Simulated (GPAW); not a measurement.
# Work function of 1T-CrTe2 monolayer at several levels

Aim: the work function of both faces of 1T-CrTe2 monolayer, and its spread over functionals and bases.

Main program and level: GPAW 26.7.0; GPAW, PAW setups; layer in a repeated cell with vacuum, relaxation of atoms and in-plane cell, in the first sound run; inputs show where later runs differ.

## Step 1: Starting point

The cell holds 3 atoms: 2 Te and 1 Cr. Its edges and angles: a = 3.690 Å, b = 3.690 Å, c = 19.155 Å, α = 90.0°, β = 90.0°, γ = 120.0°. Vacuum lies along c.

## Step 2: Relaxing the atoms

The atoms are relaxed first, since the surface dipole, and with it the work function, follows the positions of the outer layers.

run.py

```python
import json
import numpy as np
from ase import Atoms
from ase.filters import FrechetCellFilter
from ase.optimize import BFGS
from gpaw import GPAW, PW

slab = Atoms(
    ['Te', 'Cr', 'Te'],
    positions=[
        [1.84500, 1.06521, 8.00000],
        [0.00000, 0.00000, 9.57769],
        [-0.00000, 2.13042, 11.15538]],
    cell=[[3.69, 0.0, 0.0], [-1.845, 3.19563, 0.0], [0.0, 0.0, 19.1554]],
    pbc=[True, True, True],
    magmoms=[0.0, 3.0, 0.0])

slab.calc = GPAW(mode=PW(600), xc='PBE', kpts={'size': (9, 9, 1), 'gamma': True},
                 occupations={'name': 'fermi-dirac', 'width': 0.05}, nbands='160%',
                 convergence={'density': 1e-05}, maxiter=200,
                 symmetry={'tolerance': 1e-3}, txt='slab.txt')
result = {}
# The in-plane cell is free; stress needs a cell that repeats along all three vectors
path = []
opt = BFGS(FrechetCellFilter(slab, mask=[1, 1, 0, 0, 0, 1]), maxstep=0.2)
opt.attach(lambda: path.append((slab.get_potential_energy(), slab.positions.tolist(), slab.get_forces().tolist())))
result['relaxed'] = bool(opt.run(fmax=0.02, steps=45))
result['path'] = path
result['cell'] = slab.cell.tolist()
print('in-plane lattice', slab.cell.cellpar().round(4)[[0, 1, 5]])
energy = slab.get_potential_energy()
fermi = slab.calc.get_fermi_level()
v = slab.calc.get_electrostatic_potential().mean((0, 1)) - fermi
n = slab.calc.get_pseudo_density().mean((0, 1))
L = slab.cell[2, 2]
z = np.arange(len(v)) * L / len(v)
low, high = slab.positions[:, 2].min(), slab.positions[:, 2].max()
below, above = np.interp([low - 5.8, high + 5.8], z, v)
slopes = [np.interp(x, z, np.gradient(v, z)) for x in (low - 5.8, high + 5.8)]
eps = np.array([[slab.calc.get_eigenvalues(k, s) for k in range(len(slab.calc.get_ibz_k_points()))]
                for s in range(slab.calc.get_number_of_spins())]) - fermi
top, bottom = eps[eps < 0].max(), eps[eps > 0].min()
dipole = slab.get_dipole_moment()[2]
print(f'energy {energy:.4f} eV, Fermi level {fermi:.4f} eV, dipole {dipole:.5f} e A')
print(f'potential 5.8 A off the faces, from the Fermi level: lower {below:.4f} eV, upper {above:.4f} eV')
print(f'slope of the potential there: lower {slopes[0]:.5f}, upper {slopes[1]:.5f} eV/A')
print(f'nearest levels on the mesh: {top:.4f} and {bottom:.4f} eV')
print('magnetic moment', round(slab.get_magnetic_moment(), 3))
result.update(energy=energy, fermi=fermi, dipole=dipole, below=below, above=above, slopes=slopes, edges=[top, bottom],
              z=z.tolist(), v=v.tolist(), n=n.tolist(), positions=slab.positions.tolist(),
              forces=slab.get_forces(apply_constraint=False).tolist(), moments=slab.get_magnetic_moments().tolist())
json.dump(result, open('result.json', 'w'))
```

Run with:

```bash
> OMP_NUM_THREADS=1 OPENBLAS_NUM_THREADS=1 python run.py
```

Log:

```text
Step          Energy          fmax
BFGS:    0      -16.328866        0.622834
BFGS:    1      -16.342616        0.524697
BFGS:    2      -16.373797        0.110238
BFGS:    3      -16.374710        0.121781
BFGS:    4      -16.376048        0.143813
BFGS:    5      -16.377914        0.138163
BFGS:    6      -16.379522        0.084482
BFGS:    7      -16.380025        0.029454
BFGS:    8      -16.380105        0.005086
in-plane lattice [  3.6796   3.6796 120.    ]
energy -16.3723 eV, Fermi level -1.1875 eV, dipole -0.00065 e A
potential 5.8 A off the faces, from the Fermi level: lower 5.1331 eV, upper 5.1338 eV
slope of the potential there: lower -0.00012, upper -0.00024 eV/A
nearest levels on the mesh: -0.0029 and 0.0549 eV
magnetic moment 2.514
```

Run time: 3.9 min. Hardware: 1 thread of AMD EPYC 9B45 (Zen 5), shared host; peak memory 0.46 GiB.

Numbers from this step:

| Property | Result |
| --- | --- |
| dipole along the normal | -6.45e-4 e·Å |
| levels nearest the Fermi level on the mesh | -0.002862, 0.05490 eV from the Fermi level |
| site moments | -0.1262, 2.612, -0.1262 μB |
| sum of the site moments | 2.360 μB |

The electrostatic potential energy of an electron (without an applied field's), less the Fermi level, planar mean by z:

| z (Å) | electrostatic potential energy of an electron (without an applied field's), less the Fermi level, planar mean (eV) |
| --- | --- |
| 0 | 5.13 |
| 1 | 5.13 |
| 2 | 5.13 |
| 3 | 5.13 |
| 4 | 5.13 |
| 5 | 5.11 |
| 6 | 4.83 |
| 7 | 0.399 |
| 8 | -18.1 |
| 9 | -3.97 |
| 10 | -5.52 |
| 11 | -15.4 |
| 12 | -1.96 |
| 13 | 4.67 |
| 14 | 5.11 |
| 15 | 5.13 |
| 16 | 5.13 |
| 17 | 5.13 |
| 18 | 5.13 |
| 19 | 5.13 |

The pseudo valence density, planar mean by z:

z (Å), pseudo valence density, planar mean (e/Å³) and a bar from the least value:
```
     0.00      0.000 
     0.51      0.000 
     1.03      0.000 
     1.54      0.000 
     2.05      0.000 
     2.57      0.000 
     3.08      0.000 
     3.59      0.000 
     4.10      0.000 
     4.62      0.000 
     5.13      0.001 
     5.64      0.005 
     6.16      0.020 #
     6.67      0.079 ######
     7.18      0.235 #################
     7.70      0.169 #############
     8.21      0.250 ###################
     8.72      0.317 ########################
     9.24      0.343 #########################
     9.75      0.404 ##############################
    10.26      0.303 #######################
    10.77      0.325 ########################
    11.29      0.100 #######
    11.80      0.275 ####################
    12.31      0.120 #########
    12.83      0.032 ##
    13.34      0.008 #
    13.85      0.002 
    14.37      0.000 
    14.88      0.000 
    15.39      0.000 
    15.91      0.000 
    16.42      0.000 
    16.93      0.000 
    17.45      0.000 
    17.96      0.000 
    18.47      0.000 
    18.98      0.000
```

Site moment by atom:

| atom | site moment (μB) |
| --- | --- |
| Te1 | -0.13 |
| Cr2 | 2.61 |
| Te3 | -0.13 |

The relaxation lowered the energy of the cell by 0.0525 eV (energies extrapolated to zero smearing; the optimiser's log prints free energies). The largest force left on a free atom is 0.0051 eV/Å.

## Step 3: Plane waves, PBE

The work function is the vacuum plateau of the electrostatic potential less the Fermi level; a dipole layer lets the two faces have plateaus of their own.

This step: GPAW, PAW setups; slab in vacuum (GPAW 26.7.0).

The cell differs from the one that the last finished run ended in (c 19.155 → 19.337 Å).

Edit run.py of step 2 so:

```diff
@@ -3,4 +3,2 @@
 from ase import Atoms
-from ase.filters import FrechetCellFilter
-from ase.optimize import BFGS
 from gpaw import GPAW, PW
@@ -10,22 +8,15 @@
     positions=[
-        [1.84500, 1.06521, 8.00000],
-        [0.00000, 0.00000, 9.57769],
-        [-0.00000, 2.13042, 11.15538]],
-    cell=[[3.69, 0.0, 0.0], [-1.845, 3.19563, 0.0], [0.0, 0.0, 19.1554]],
-    pbc=[True, True, True],
+        [1.83982, 1.06222, 8.00000],
+        [-0.00000, 0.00000, 9.66854],
+        [-0.00000, 2.12444, 11.33708]],
+    cell=[[3.67964, 0.0, 0.0], [-1.83982, 3.18666, 0.0], [0.0, 0.0, 19.3371]],
+    pbc=[True, True, False],
     magmoms=[0.0, 3.0, 0.0])
 
-slab.calc = GPAW(mode=PW(600), xc='PBE', kpts={'size': (9, 9, 1), 'gamma': True},
+slab.calc = GPAW(mode=PW(400), xc='PBE', kpts={'size': (9, 9, 1), 'gamma': True},
                  occupations={'name': 'fermi-dirac', 'width': 0.05}, nbands='160%',
                  convergence={'density': 1e-05}, maxiter=200,
+                 poissonsolver={'dipolelayer': 'xy'},
                  symmetry={'tolerance': 1e-3}, txt='slab.txt')
 result = {}
-# The in-plane cell is free; stress needs a cell that repeats along all three vectors
-path = []
-opt = BFGS(FrechetCellFilter(slab, mask=[1, 1, 0, 0, 0, 1]), maxstep=0.2)
-opt.attach(lambda: path.append((slab.get_potential_energy(), slab.positions.tolist(), slab.get_forces().tolist())))
-result['relaxed'] = bool(opt.run(fmax=0.02, steps=45))
-result['path'] = path
-result['cell'] = slab.cell.tolist()
-print('in-plane lattice', slab.cell.cellpar().round(4)[[0, 1, 5]])
 energy = slab.get_potential_energy()
```

Log:

```text
energy -16.3165 eV, Fermi level -1.2229 eV, dipole -0.00066 e A
potential 5.8 A off the faces, from the Fermi level: lower 5.1306 eV, upper 5.1340 eV
slope of the potential there: lower 0.00006, upper -0.00006 eV/A
nearest levels on the mesh: -0.0025 and 0.0553 eV
magnetic moment 2.513
```

Elapsed: 20 s, on 1 thread; peak memory 0.23 GiB.

This step gave:

- dipole along the normal: -6.56e-4 e·Å
- levels nearest the Fermi level on the mesh: -0.002506, 0.05528 eV from the Fermi level
- upper work function: 5.134 eV
- lower work function: 5.131 eV
- site moments: -0.1262, 2.610, -0.1262 μB
- sum of the site moments: 2.358 μB

The electrostatic potential energy of an electron (without an applied field's), less the Fermi level, planar mean by z:

| z (Å) | electrostatic potential energy of an electron (without an applied field's), less the Fermi level, planar mean (eV) |
| --- | --- |
| 0 | 5.13 |
| 1 | 5.13 |
| 2 | 5.13 |
| 3 | 5.13 |
| 4 | 5.13 |
| 5 | 5.12 |
| 6 | 4.90 |
| 7 | 1.40 |
| 8 | -18.4 |
| 9 | -3.54 |
| 10 | -6.74 |
| 11 | -13.1 |
| 12 | -3.77 |
| 13 | 4.54 |
| 14 | 5.10 |
| 15 | 5.13 |
| 16 | 5.13 |
| 17 | 5.13 |
| 18 | 5.13 |
| 19 | 5.13 |

Table of pseudo valence density, planar mean by z:

| z (Å) | pseudo valence density, planar mean (e/Å³) |
| --- | --- |
| 0.00 | 1.2e-6 |
| 0.43 | 1.2e-6 |
| 1.07 | -1.1e-6 |
| 1.50 | -1.0e-6 |
| 2.15 | 1.4e-6 |
| 2.58 | 1.8e-6 |
| 3.01 | 3.5e-6 |
| 3.65 | 1.4e-5 |
| 4.08 | 4.7e-5 |
| 4.73 | 2.9e-4 |
| 5.16 | 9.4e-4 |
| 5.59 | 0.00312 |
| 6.23 | 0.0191 |
| 6.66 | 0.0611 |
| 7.31 | 0.245 |
| 7.73 | 0.199 |
| 8.16 | 0.161 |
| 8.81 | 0.318 |
| 9.24 | 0.320 |
| 9.88 | 0.388 |
| 10.31 | 0.302 |
| 10.96 | 0.294 |
| 11.39 | 0.101 |
| 11.82 | 0.276 |
| 12.46 | 0.105 |
| 12.89 | 0.0345 |
| 13.54 | 0.00573 |
| 13.97 | 0.00171 |
| 14.40 | 5.2e-4 |
| 15.04 | 8.7e-5 |
| 15.47 | 2.7e-5 |
| 16.11 | 3.7e-6 |
| 16.54 | 5.1e-7 |
| 16.97 | -5.4e-7 |
| 17.62 | 1.2e-6 |
| 18.05 | 1.2e-6 |
| 18.69 | -1.1e-6 |
| 19.12 | -1.1e-6 |

The potential is flat to 5.5e-5 eV/Å where it is read, so the vacuum is wide enough.

## Step 4: OptPBE vdW: xc = "optPBE-vdW"

The same geometry under optPBE-vdW, to see how far the functional moves the levels against the vacuum (the van der Waals functionals take revPBE setups).

Edit run.py of step 3 so:

```diff
@@ -15,3 +15,3 @@
 
-slab.calc = GPAW(mode=PW(400), xc='PBE', kpts={'size': (9, 9, 1), 'gamma': True},
+slab.calc = GPAW(mode=PW(400), xc='optPBE-vdW', kpts={'size': (9, 9, 1), 'gamma': True},
                  occupations={'name': 'fermi-dirac', 'width': 0.05}, nbands='160%',
```

Log:

```text
energy -54.9150 eV, Fermi level -1.3753 eV, dipole -0.00065 e A
potential 5.8 A off the faces, from the Fermi level: lower 5.3472 eV, upper 5.3505 eV
slope of the potential there: lower 0.00005, upper -0.00005 eV/A
nearest levels on the mesh: -0.0364 and 0.0004 eV
magnetic moment 2.512
```

The job ended after 28 s (1 thread; peak memory 0.39 GiB).

This step gave:

* dipole along the normal: -6.54e-4 e·Å
* levels nearest the Fermi level on the mesh: -0.03643, 3.54e-4 eV from the Fermi level
* upper work function: 5.351 eV
* lower work function: 5.347 eV
* site moments: -0.1253, 2.610, -0.1253 μB
* sum of the site moments: 2.360 μB

Table of electrostatic potential energy of an electron (without an applied field's), less the Fermi level, planar mean by z:

| z (Å) | electrostatic potential energy of an electron (without an applied field's), less the Fermi level, planar mean (eV) |
| --- | --- |
| 0 | 5.35 |
| 1 | 5.35 |
| 2 | 5.35 |
| 3 | 5.35 |
| 4 | 5.35 |
| 5 | 5.33 |
| 6 | 5.08 |
| 7 | 1.49 |
| 8 | -18.4 |
| 9 | -3.54 |
| 10 | -6.73 |
| 11 | -13.1 |
| 12 | -3.72 |
| 13 | 4.69 |
| 14 | 5.30 |
| 15 | 5.35 |
| 16 | 5.35 |
| 17 | 5.35 |
| 18 | 5.35 |
| 19 | 5.35 |

The pseudo valence density, planar mean oscillates, so the rows of the table below give means over windows of 1.07 Å about each position, cut where the curve ends. Its maxima inside the range that stand out by 2 % of the span (Å: e/Å³): 7.5: 0.275, 8.6: 0.337, 9.7: 0.439, 10.7: 0.337, 11.8: 0.275. Its minima: 7.9: 0.101, 9.0: 0.301, 10.3: 0.301, 11.4: 0.101.

The pseudo valence density, planar mean by z; means over each step:

z (Å), pseudo valence density, planar mean (e/Å³) and a bar:
```
     3.74      0.000 
     4.81      0.001 
     5.88      0.011 #
     6.95      0.141 ############
     8.02      0.210 ##################
     9.09      0.339 #############################
    10.16      0.346 ##############################
    11.23      0.216 ###################
    12.30      0.156 #############
    13.37      0.014 #
    14.44      0.001 
    15.51      0.000 
    16.58      0.000
```

Force by atom:

| atom | x (eV/Å) | y (eV/Å) | z (eV/Å) | size |
| --- | --- | --- | --- | --- |
| Te1 | 0.000 | 0.000 | -0.259 | 0.259 |
| Cr2 | 0.000 | 0.000 | 0.000 | 0.000 |
| Te3 | 0.000 | 0.000 | 0.259 | 0.259 |

The upper face's work function is 5.351 eV, against 5.134 eV in the first plane-wave PBE run at this geometry.

## Step 5: Self-consistent run: xc = "RPBE"

The same geometry under RPBE, to see how far the functional moves the levels against the vacuum.

Edit run.py of step 4 so:

```diff
@@ -15,3 +15,3 @@
 
-slab.calc = GPAW(mode=PW(400), xc='optPBE-vdW', kpts={'size': (9, 9, 1), 'gamma': True},
+slab.calc = GPAW(mode=PW(400), xc='RPBE', kpts={'size': (9, 9, 1), 'gamma': True},
                  occupations={'name': 'fermi-dirac', 'width': 0.05}, nbands='160%',
```

Log:

```text
energy -15.2828 eV, Fermi level -1.1363 eV, dipole -0.00065 e A
potential 5.8 A off the faces, from the Fermi level: lower 5.0470 eV, upper 5.0503 eV
slope of the potential there: lower 0.00005, upper -0.00005 eV/A
nearest levels on the mesh: -0.0086 and 0.0477 eV
magnetic moment 2.541
```

The job ended after 20 s (1 thread; peak memory 0.23 GiB).

Numbers from this step:

- dipole along the normal: -6.53e-4 e·Å
- levels nearest the Fermi level on the mesh: -0.008604, 0.04770 eV from the Fermi level
- upper work function: 5.050 eV
- lower work function: 5.047 eV
- site moments: -0.1343, 2.658, -0.1343 μB
- sum of the site moments: 2.389 μB

The upper face's work function is 5.050 eV, against 5.134 eV in the first plane-wave PBE run at this geometry.

## Step 6: Self-consistent run: xc = "vdW-DF2"

The same geometry under vdW-DF2, to see how far the functional moves the levels against the vacuum (the van der Waals functionals take revPBE setups).

Edit run.py of step 5 so:

```diff
@@ -15,3 +15,3 @@
 
-slab.calc = GPAW(mode=PW(400), xc='RPBE', kpts={'size': (9, 9, 1), 'gamma': True},
+slab.calc = GPAW(mode=PW(400), xc='vdW-DF2', kpts={'size': (9, 9, 1), 'gamma': True},
                  occupations={'name': 'fermi-dirac', 'width': 0.05}, nbands='160%',
```

Log:

```text
energy -266.8757 eV, Fermi level -1.4317 eV, dipole -0.00065 e A
potential 5.8 A off the faces, from the Fermi level: lower 5.4775 eV, upper 5.4809 eV
slope of the potential there: lower -0.00005, upper 0.00005 eV/A
nearest levels on the mesh: -0.0704 and 0.0123 eV
magnetic moment 2.486
```

Elapsed: 29 s, on 1 thread; peak memory 0.39 GiB.

Numbers from this step:

```yaml
dipole_along_the_normal: -6.54e-4 e·Å
levels_nearest_the_fermi_level_on_the_mesh: -0.07044, 0.01225 eV from the Fermi level
upper_work_function: 5.481 eV
lower_work_function: 5.478 eV
site_moments: -0.1024, 2.532, -0.1024 μB
sum_of_the_site_moments: 2.327 μB
```

Electrostatic potential energy of an electron (without an applied field's), less the Fermi level, planar mean against z:

| z (Å) | electrostatic potential energy of an electron (without an applied field's), less the Fermi level, planar mean (eV) |
| --- | --- |
| 0.0 | 5.48 |
| 0.5 | 5.48 |
| 1.0 | 5.48 |
| 1.5 | 5.48 |
| 2.0 | 5.48 |
| 2.5 | 5.48 |
| 3.0 | 5.48 |
| 3.5 | 5.48 |
| 4.0 | 5.48 |
| 4.5 | 5.47 |
| 5.0 | 5.46 |
| 5.5 | 5.40 |
| 6.0 | 5.19 |
| 6.5 | 4.39 |
| 7.0 | 1.49 |
| 7.5 | -7.81 |
| 8.0 | -18.5 |
| 8.5 | -9.04 |
| 9.0 | -3.69 |
| 9.5 | -8.88 |
| 10.0 | -6.89 |
| 10.5 | -3.94 |
| 11.0 | -13.2 |
| 11.5 | -16.9 |
| 12.0 | -3.76 |
| 12.5 | 2.85 |
| 13.0 | 4.78 |
| 13.5 | 5.29 |
| 14.0 | 5.43 |
| 14.5 | 5.47 |
| 15.0 | 5.48 |
| 15.5 | 5.48 |
| 16.0 | 5.48 |
| 16.5 | 5.48 |
| 17.0 | 5.48 |
| 17.5 | 5.48 |
| 18.0 | 5.48 |
| 18.5 | 5.48 |
| 19.0 | 5.48 |

The upper face's work function is 5.481 eV, against 5.134 eV in the first plane-wave PBE run at this geometry.

## Step 7: Self-consistent run: xc = "revPBE"

The same geometry under revPBE, to see how far the functional moves the levels against the vacuum.

Edit run.py of step 6 so:

```diff
@@ -15,3 +15,3 @@
 
-slab.calc = GPAW(mode=PW(400), xc='vdW-DF2', kpts={'size': (9, 9, 1), 'gamma': True},
+slab.calc = GPAW(mode=PW(400), xc='revPBE', kpts={'size': (9, 9, 1), 'gamma': True},
                  occupations={'name': 'fermi-dirac', 'width': 0.05}, nbands='160%',
```

Log:

```text
energy -15.4343 eV, Fermi level -1.1443 eV, dipole -0.00065 e A
potential 5.8 A off the faces, from the Fermi level: lower 5.0458 eV, upper 5.0491 eV
slope of the potential there: lower 0.00005, upper -0.00005 eV/A
nearest levels on the mesh: -0.0112 and 0.0499 eV
magnetic moment 2.535
```

Wall time 20 s (1 thread); peak memory 0.23 GiB.

This step gave:

- levels nearest the Fermi level on the mesh: -0.01119, 0.04989 eV from the Fermi level
- upper work function: 5.049 eV
- lower work function: 5.046 eV
- site moments: -0.1323, 2.647, -0.1323 μB
- sum of the site moments: 2.382 μB

The upper face's work function is 5.049 eV, against 5.134 eV in the first plane-wave PBE run at this geometry.

## Step 8: Self-consistent run: xc = "LDA"

The same geometry under LDA, to see how far the functional moves the levels against the vacuum.

Edit run.py of step 7 so:

```diff
@@ -15,3 +15,3 @@
 
-slab.calc = GPAW(mode=PW(400), xc='revPBE', kpts={'size': (9, 9, 1), 'gamma': True},
+slab.calc = GPAW(mode=PW(400), xc='LDA', kpts={'size': (9, 9, 1), 'gamma': True},
                  occupations={'name': 'fermi-dirac', 'width': 0.05}, nbands='160%',
```

Log:

```text
energy -18.1561 eV, Fermi level -1.4312 eV, dipole -0.00066 e A
potential 5.8 A off the faces, from the Fermi level: lower 5.3111 eV, upper 5.3145 eV
slope of the potential there: lower 0.00006, upper -0.00006 eV/A
nearest levels on the mesh: -0.0400 and 0.0119 eV
magnetic moment 2.38
```

It took 25 s on 1 thread; peak memory 0.22 GiB.

Numbers from this step:

```yaml
dipole_along_the_normal: -6.65e-4 e·Å
levels_nearest_the_fermi_level_on_the_mesh: -0.03995, 0.01189 eV from the Fermi level
upper_work_function: 5.315 eV
lower_work_function: 5.311 eV
site_moments: -0.1228, 2.486, -0.1228 μB
sum_of_the_site_moments: 2.241 μB
```

The upper face's work function is 5.315 eV, against 5.134 eV in the first plane-wave PBE run at this geometry.

(Continued in part 2 of 2.)

[Logs are printed without paths, hosts, clocks, repeated set-up lines and the standing remarks that a program may print on its own settings, such as how far it seeks lower states.]

[Hosts, paths, dates, database ids (printed as entryN), source tags and the programs' standing remarks are cut or masked in the printed files.]
